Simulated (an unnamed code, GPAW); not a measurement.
# 1T-SrBrI 3 layers, AA: work function by functional and basis, part 2 of 3

Wanted: work functions and dipole of 1T-SrBrI 3 layers, AA. Where a layer proves gapped, the work function hangs on where the smearing puts the Fermi level, and the band edges take its place.

GPAW 26.7.0 and the unnamed code; unnamed-code plane waves; layer without images along its normal, relaxation of atoms and in-plane cell, with D3(BJ) dispersion (the session's first sound run).

So far. Step 2 (Relaxation): The relaxation lowered the energy of the cell by 0.259 eV.

## (3) The slab's potential

The work function is the vacuum plateau of the electrostatic potential less the Fermi level; a dipole layer lets the two faces have plateaus of their own.

This step: GPAW, PAW setups; slab in vacuum (GPAW 26.7.0).

The cell differs from the one that the last finished run ended in (c 59.543 → 34.438 Å).

run.py reads:

```python
import json
import numpy as np
from ase import Atoms
from gpaw import GPAW, PW

slab = Atoms(
    ['I', 'Sr', 'Br', 'I', 'Sr', 'Br', 'I', 'Sr', 'Br'],
    positions=[
        [2.31497, 1.33655, 9.00000],
        [-0.00000, 0.00000, 10.88301],
        [0.00000, 2.67310, 12.38657],
        [2.31497, 1.33655, 15.52612],
        [0.00000, -0.00000, 17.40144],
        [0.00000, 2.67310, 18.90245],
        [2.31497, 1.33655, 22.04179],
        [0.00000, -0.00000, 23.92057],
        [0.00000, 2.67310, 25.43755]],
    cell=[[4.62995, 0.0, 0.0], [-2.31497, 4.00965, 0.0], [0.0, 0.0, 34.4375]],
    pbc=[True, True, False])

slab.calc = GPAW(mode=PW(400), xc='PBE', kpts={'size': (9, 9, 1), 'gamma': True},
                 occupations={'name': 'fermi-dirac', 'width': 0.05}, nbands='140%',
                 convergence={'density': 1e-05}, maxiter=200,
                 poissonsolver={'dipolelayer': 'xy'},
                 symmetry={'tolerance': 1e-3}, txt='slab.txt')
result = {}
energy = slab.get_potential_energy()
fermi = slab.calc.get_fermi_level()
v = slab.calc.get_electrostatic_potential().mean((0, 1)) - fermi
n = slab.calc.get_pseudo_density().mean((0, 1))
L = slab.cell[2, 2]
z = np.arange(len(v)) * L / len(v)
low, high = slab.positions[:, 2].min(), slab.positions[:, 2].max()
below, above = np.interp([low - 6.8, high + 6.8], z, v)
slopes = [np.interp(x, z, np.gradient(v, z)) for x in (low - 6.8, high + 6.8)]
eps = np.array([[slab.calc.get_eigenvalues(k, s) for k in range(len(slab.calc.get_ibz_k_points()))]
                for s in range(slab.calc.get_number_of_spins())]) - fermi
top, bottom = eps[eps < 0].max(), eps[eps > 0].min()
dipole = slab.get_dipole_moment()[2]
print(f'energy {energy:.4f} eV, Fermi level {fermi:.4f} eV, dipole {dipole:.5f} e A')
print(f'potential 6.8 A off the faces, from the Fermi level: lower {below:.4f} eV, upper {above:.4f} eV')
print(f'slope of the potential there: lower {slopes[0]:.5f}, upper {slopes[1]:.5f} eV/A')
print(f'nearest levels on the mesh: {top:.4f} and {bottom:.4f} eV')
print('magnetic moment', round(slab.get_magnetic_moment(), 3))
result.update(energy=energy, fermi=fermi, dipole=dipole, below=below, above=above, slopes=slopes, edges=[top, bottom],
              z=z.tolist(), v=v.tolist(), n=n.tolist(), positions=slab.positions.tolist(),
              forces=slab.get_forces(apply_constraint=False).tolist(), moments=slab.get_magnetic_moments().tolist())
json.dump(result, open('result.json', 'w'))
```

Started as:

```
$ OMP_NUM_THREADS=1 OPENBLAS_NUM_THREADS=1 python run.py
```

The program printed:

```text
energy -31.5681 eV, Fermi level 0.0797 eV, dipole 0.10266 e A
potential 6.8 A off the faces, from the Fermi level: lower 5.0404 eV, upper 4.0437 eV
slope of the potential there: lower -0.00002, upper 0.00002 eV/A
nearest levels on the mesh: -1.9666 and 1.7863 eV
magnetic moment 0.0
```

This step gave:

| Quantity | Value |
| --- | --- |
| dipole along the normal | 0.1027 e·Å |
| levels nearest the Fermi level on the mesh | -1.967, 1.786 eV from the Fermi level |
| upper work function | 4.044 eV |
| lower work function | 5.040 eV |
| upper ionisation energy | 6.010 eV |

The electrostatic potential energy of an electron (without an applied field's), less the Fermi level, planar mean oscillates, so the rows of the table below give means over windows of 1 Å about each position, cut where the curve ends. Its maxima inside the range that stand out by 2 % of the span (Å: eV): 1.4: 5.04, 9.9: -1.58, 11.7: -3.43, 13.9: 4.06, 16.5: -1.95, 18.2: -3.74, 20.3: 3.71, 23.0: -2.31, 24.8: -3.93. Its minima: 9.0: -11.1, 10.9: -9.77, 12.4: -8.14, 15.5: -11.4, 17.4: -10.1, 18.8: -8.48, 22.1: -11.8, 23.9: -10.4, 25.4: -8.77.

The electrostatic potential energy of an electron (without an applied field's), less the Fermi level, planar mean by z; means over each step:

```csv
z (Å),"electrostatic potential energy of an electron (without an applied field's), less the Fermi level, planar mean (eV)"
0,4.85
1,5.04
2,5.04
3,5.04
4,5.04
5,5.04
6,5.03
7,4.88
8,2.06
9,-8.23
10,-3.08
11,-7.68
12,-5.61
13,-0.687
14,3.70
15,-3.86
16,-6.30
17,-6.23
18,-5.80
19,-5.87
20,2.68
21,1.55
22,-8.88
23,-3.73
24,-8.41
25,-6.05
26,-1.83
27,3.68
28,4.03
29,4.04
30,4.04
31,4.04
32,4.04
33,4.04
34,4.10
```

The pseudo valence density, planar mean oscillates, so the rows of the table below give means over windows of 1 Å about each position, cut where the curve ends. Its maxima inside the range that stand out by 2 % of the span (Å: e/Å³): 8.6: 0.204, 9.5: 0.232, 11.0: 0.425, 12.7: 0.226, 15.1: 0.212, 16.1: 0.228, 17.4: 0.432, 19.2: 0.225, 21.5: 0.211, 22.6: 0.233, 23.9: 0.429. Its minima: 9.0: 0.109, 9.9: 0.189, 12.5: 0.217, 14.0: 0.0341, 15.5: 0.107, 16.6: 0.190, 18.9: 0.216, 20.4: 0.0329, 22.0: 0.114, 23.0: 0.187.

The pseudo valence density, planar mean by z; means over each step:

| z (Å) | pseudo valence density, planar mean (e/Å³) |
| --- | --- |
| 5 | 2.1e-5 |
| 6 | 4.3e-4 |
| 7 | 0.00842 |
| 8 | 0.107 |
| 9 | 0.167 |
| 10 | 0.222 |
| 11 | 0.362 |
| 12 | 0.248 |
| 13 | 0.162 |
| 14 | 0.0507 |
| 15 | 0.159 |
| 16 | 0.189 |
| 17 | 0.306 |
| 18 | 0.305 |
| 19 | 0.223 |
| 20 | 0.0801 |
| 21 | 0.103 |
| 22 | 0.167 |
| 23 | 0.219 |
| 24 | 0.362 |
| 25 | 0.249 |
| 26 | 0.168 |
| 27 | 0.0199 |
| 28 | 9.1e-4 |
| 29 | 4.1e-5 |

Force by atom:

```
atom  x (eV/Å)  y (eV/Å)  z (eV/Å)    size
  I1    0.0000    0.0000   -0.0927  0.0927
 Sr2    0.0000    0.0000   -0.0473  0.0473
 Br3    0.0000    0.0000    0.0049  0.0049
  I4    0.0000    0.0000    0.0001  0.0001
 Sr5    0.0000    0.0000   -0.0124  0.0124
 Br6    0.0000    0.0000    0.0124  0.0124
  I7    0.0000    0.0000    0.0133  0.0133
 Sr8    0.0000    0.0000    0.0378  0.0378
 Br9    0.0000    0.0000    0.0835  0.0835
```

The layer is gapped, so the Fermi level lies somewhere inside the gap, set by smearing and numerics, and these work functions are no property of the material; the band edges below the vacuum level are. The potential is flat to 2.2e-5 eV/Å where it is read, so the vacuum is wide enough. The geometry is the other program's minimum (found with a dispersion term); here the largest force on a free atom is 0.093 eV/Å.

## (4) OptPBE vdW: xc = "optPBE-vdW"

The same geometry under optPBE-vdW, to see how far the functional moves the levels against the vacuum (the van der Waals functionals take revPBE setups).

run.py, as its differences from that of step 3:

```diff
@@ -20,3 +20,3 @@
 
-slab.calc = GPAW(mode=PW(400), xc='PBE', kpts={'size': (9, 9, 1), 'gamma': True},
+slab.calc = GPAW(mode=PW(400), xc='optPBE-vdW', kpts={'size': (9, 9, 1), 'gamma': True},
                  occupations={'name': 'fermi-dirac', 'width': 0.05}, nbands='140%',
```

The program printed:

```text
energy -151.5831 eV, Fermi level 0.0688 eV, dipole 0.10717 e A
potential 6.8 A off the faces, from the Fermi level: lower 5.1446 eV, upper 4.1040 eV
slope of the potential there: lower -0.00002, upper 0.00002 eV/A
nearest levels on the mesh: -2.0466 and 1.6222 eV
magnetic moment 0.0
```

Numbers from this step:

- dipole along the normal: 0.1072 e·Å
- levels nearest the Fermi level on the mesh: -2.047, 1.622 eV from the Fermi level
- upper work function: 4.104 eV
- lower work function: 5.145 eV
- upper ionisation energy: 6.151 eV

The electrostatic potential energy of an electron (without an applied field's), less the Fermi level, planar mean oscillates, so the rows of the table below give means over windows of 2 Å about each position, cut where the curve ends. Its maxima inside the range that stand out by 2 % of the span (Å: eV): 1.4: 5.14, 9.9: -1.65, 11.7: -3.49, 13.9: 4.08, 16.5: -2.04, 18.2: -3.82, 20.3: 3.71, 23.0: -2.42, 24.8: -4.03. Its minima: 9.0: -11.1, 10.9: -9.86, 12.4: -8.16, 15.5: -11.4, 17.4: -10.2, 18.8: -8.52, 22.1: -11.8, 23.9: -10.5, 25.4: -8.83.

Table of electrostatic potential energy of an electron (without an applied field's), less the Fermi level, planar mean by z; means over each step:

z (Å), electrostatic potential energy of an electron (without an applied field's), less the Fermi level, planar mean (eV) and a bar from the least value:
```
        0        5.0 ##############################
        2        5.1 ##############################
        4        5.1 ##############################
        6        5.1 ##############################
        8        0.3 ##################
       10       -5.9 ###
       12       -5.4 ####
       14        2.5 #######################
       16       -6.1 ###
       18       -7.1 
       20        1.1 ####################
       22       -5.4 ####
       24       -6.4 ##
       26       -2.0 #############
       28        4.1 ###########################
       30        4.1 ###########################
       32        4.1 ###########################
       34        4.1 ############################
```

The pseudo valence density, planar mean oscillates, so the rows of the table below give means over windows of 2 Å about each position, cut where the curve ends. Its maxima inside the range that stand out by 2 % of the span (Å: e/Å³): 8.6: 0.204, 9.5: 0.232, 11.0: 0.424, 12.7: 0.226, 15.1: 0.212, 16.1: 0.228, 17.4: 0.431, 19.2: 0.225, 21.5: 0.211, 22.6: 0.233, 23.9: 0.429. Its minima: 9.0: 0.109, 9.9: 0.189, 12.5: 0.217, 14.0: 0.0344, 15.5: 0.107, 16.6: 0.190, 18.9: 0.216, 20.4: 0.0333, 22.0: 0.115, 23.0: 0.187.

Pseudo valence density, planar mean against z; means over each step:

```
z (Å)  pseudo valence density, planar mean (e/Å³)
    4                                      3.2e-6
    6                                     0.00111
    8                                      0.0973
   10                                       0.250
   12                                       0.261
   14                                      0.0923
   16                                       0.193
   18                                       0.307
   20                                       0.107
   22                                       0.174
   24                                       0.303
   26                                       0.151
   28                                     0.00240
   30                                      5.9e-6
```

Force by atom:

```
atom  x (eV/Å)  y (eV/Å)  z (eV/Å)   size
  I1     0.000     0.000    -0.140  0.140
 Sr2     0.000     0.000    -0.040  0.040
 Br3     0.000     0.000     0.110  0.110
  I4     0.000     0.000    -0.104  0.104
 Sr5     0.000     0.000    -0.011  0.011
 Br6     0.000     0.000     0.115  0.115
  I7     0.000     0.000    -0.095  0.095
 Sr8     0.000     0.000     0.026  0.026
 Br9     0.000     0.000     0.138  0.138
```

The highest filled level lies 2.05 eV under the Fermi level, so the ionisation energy from the upper face is 4.104 + 2.05 = 6.151 eV, against 6.010 eV in the base run.

## (5) Self-consistent run: xc = "RPBE"

The same geometry under RPBE, to see how far the functional moves the levels against the vacuum.

run.py, as its differences from that of step 4:

```diff
@@ -20,3 +20,3 @@
 
-slab.calc = GPAW(mode=PW(400), xc='optPBE-vdW', kpts={'size': (9, 9, 1), 'gamma': True},
+slab.calc = GPAW(mode=PW(400), xc='RPBE', kpts={'size': (9, 9, 1), 'gamma': True},
                  occupations={'name': 'fermi-dirac', 'width': 0.05}, nbands='140%',
```

The program printed:

```text
energy -29.6458 eV, Fermi level 0.2114 eV, dipole 0.10537 e A
potential 6.8 A off the faces, from the Fermi level: lower 4.9508 eV, upper 3.9277 eV
slope of the potential there: lower -0.00002, upper 0.00002 eV/A
nearest levels on the mesh: -2.0023 and 1.8920 eV
magnetic moment 0.0
```

Numbers from this step:

* dipole along the normal: 0.1054 e·Å
* levels nearest the Fermi level on the mesh: -2.002, 1.892 eV from the Fermi level
* upper work function: 3.928 eV
* lower work function: 4.951 eV
* upper ionisation energy: 5.930 eV

The electrostatic potential energy of an electron (without an applied field's), less the Fermi level, planar mean oscillates, so the rows of the table below give means over windows of 1 Å about each position, cut where the curve ends. Its maxima inside the range that stand out by 2 % of the span (Å: eV): 1.0: 4.95, 9.9: -1.72, 11.7: -3.58, 13.9: 3.88, 16.5: -2.11, 18.2: -3.90, 20.3: 3.52, 23.0: -2.47, 24.8: -4.10. Its minima: 9.0: -11.2, 10.9: -9.95, 12.4: -8.30, 15.5: -11.5, 17.4: -10.3, 18.8: -8.64, 22.1: -11.9, 23.9: -10.6, 25.4: -8.93.

The electrostatic potential energy of an electron (without an applied field's), less the Fermi level, planar mean by z; means over each step:

z (Å), electrostatic potential energy of an electron (without an applied field's), less the Fermi level, planar mean (eV) and a bar from the least value:
```
        0        4.8 ##############################
        1        5.0 ##############################
        2        5.0 ##############################
        3        5.0 ##############################
        4        5.0 ##############################
        5        5.0 ##############################
        6        4.9 ##############################
        7        4.8 ##############################
        8        2.0 ########################
        9       -8.3 #
       10       -3.2 ############
       11       -7.8 ###
       12       -5.8 #######
       13       -0.8 ##################
       14        3.5 ###########################
       15       -4.0 ###########
       16       -6.4 ######
       17       -6.4 ######
       18       -6.0 #######
       19       -6.0 ######
       20        2.5 #########################
       21        1.4 ######################
       22       -9.0 
       23       -3.9 ###########
       24       -8.6 #
       25       -6.2 ######
       26       -2.0 ###############
       27        3.6 ###########################
       28        3.9 ############################
       29        3.9 ############################
       30        3.9 ############################
       31        3.9 ############################
       32        3.9 ############################
       33        3.9 ############################
       34        4.0 ############################
```

The highest filled level lies 2.00 eV under the Fermi level, so the ionisation energy from the upper face is 3.928 + 2.00 = 5.930 eV, against 6.010 eV in the base run.

## (6) Self-consistent run: xc = "vdW-DF2"

The same geometry under vdW-DF2, to see how far the functional moves the levels against the vacuum (the van der Waals functionals take revPBE setups).

run.py, as its differences from that of step 5:

```diff
@@ -20,3 +20,3 @@
 
-slab.calc = GPAW(mode=PW(400), xc='RPBE', kpts={'size': (9, 9, 1), 'gamma': True},
+slab.calc = GPAW(mode=PW(400), xc='vdW-DF2', kpts={'size': (9, 9, 1), 'gamma': True},
                  occupations={'name': 'fermi-dirac', 'width': 0.05}, nbands='140%',
```

The program printed:

```text
energy -776.4441 eV, Fermi level -0.8659 eV, dipole 0.10995 e A
potential 6.8 A off the faces, from the Fermi level: lower 6.1609 eV, upper 5.0931 eV
slope of the potential there: lower -0.00002, upper 0.00002 eV/A
nearest levels on the mesh: -1.1151 and 1.7772 eV
magnetic moment 0.0
```

Numbers from this step:

| Quantity | Value |
| --- | --- |
| dipole along the normal | 0.1100 e·Å |
| levels nearest the Fermi level on the mesh | -1.115, 1.777 eV from the Fermi level |
| upper work function | 5.093 eV |
| lower work function | 6.161 eV |
| upper ionisation energy | 6.208 eV |

The highest filled level lies 1.12 eV under the Fermi level, so the ionisation energy from the upper face is 5.093 + 1.12 = 6.208 eV, against 6.010 eV in the base run. The gap on the mesh falls from 3.75 to 2.89 eV, more than a change of this kind should bring; an empty state of the vacuum under the conduction band is the likely cause.

## (7) Real-space grid: mode = "fd"

A real-space grid is a second complete basis, so it checks the plane-wave result.

run.py, as its differences from that of step 6:

```diff
@@ -3,3 +3,3 @@
 from ase import Atoms
-from gpaw import GPAW, PW
+from gpaw import GPAW
 
@@ -20,3 +20,3 @@
 
-slab.calc = GPAW(mode=PW(400), xc='vdW-DF2', kpts={'size': (9, 9, 1), 'gamma': True},
+slab.calc = GPAW(mode='fd', h=0.18, xc='PBE', kpts={'size': (9, 9, 1), 'gamma': True},
                  occupations={'name': 'fermi-dirac', 'width': 0.05}, nbands='140%',
```

The program printed:

```text
energy -31.6201 eV, Fermi level -4.5751 eV, dipole 0.10221 e A
potential 6.8 A off the faces, from the Fermi level: lower 5.0732 eV, upper 4.0769 eV
slope of the potential there: lower -0.00000, upper -0.00000 eV/A
nearest levels on the mesh: -1.9335 and 1.8211 eV
magnetic moment 0.0
```

Numbers from this step:

```
dipole along the normal                    : 0.1022 e·Å
levels nearest the Fermi level on the mesh : -1.933, 1.821 eV from the Fermi level
upper work function                        : 4.077 eV
lower work function                        : 5.073 eV
upper ionisation energy                    : 6.010 eV
```

The highest filled level lies 1.93 eV under the Fermi level, so the ionisation energy from the upper face is 4.077 + 1.93 = 6.010 eV, against 6.010 eV in the base run.

## (8) All levels side by side

The series side by side:

```csv
no.,run,upper ionisation energy (eV)
1,pw,6.010
2,optPBE vdW,6.151
3,RPBE,5.930
4,vdW DF2,6.208
5,fd,6.010
```

(Continued in part 3 of 3.)

[Logs are printed without paths, hosts, clocks, repeated set-up lines and the standing remarks that a program may print on its own settings, such as how far it seeks lower states.]

[Hosts, paths, dates, database ids (printed as entryN), source tags and the programs' standing remarks are cut or masked in the printed files.]
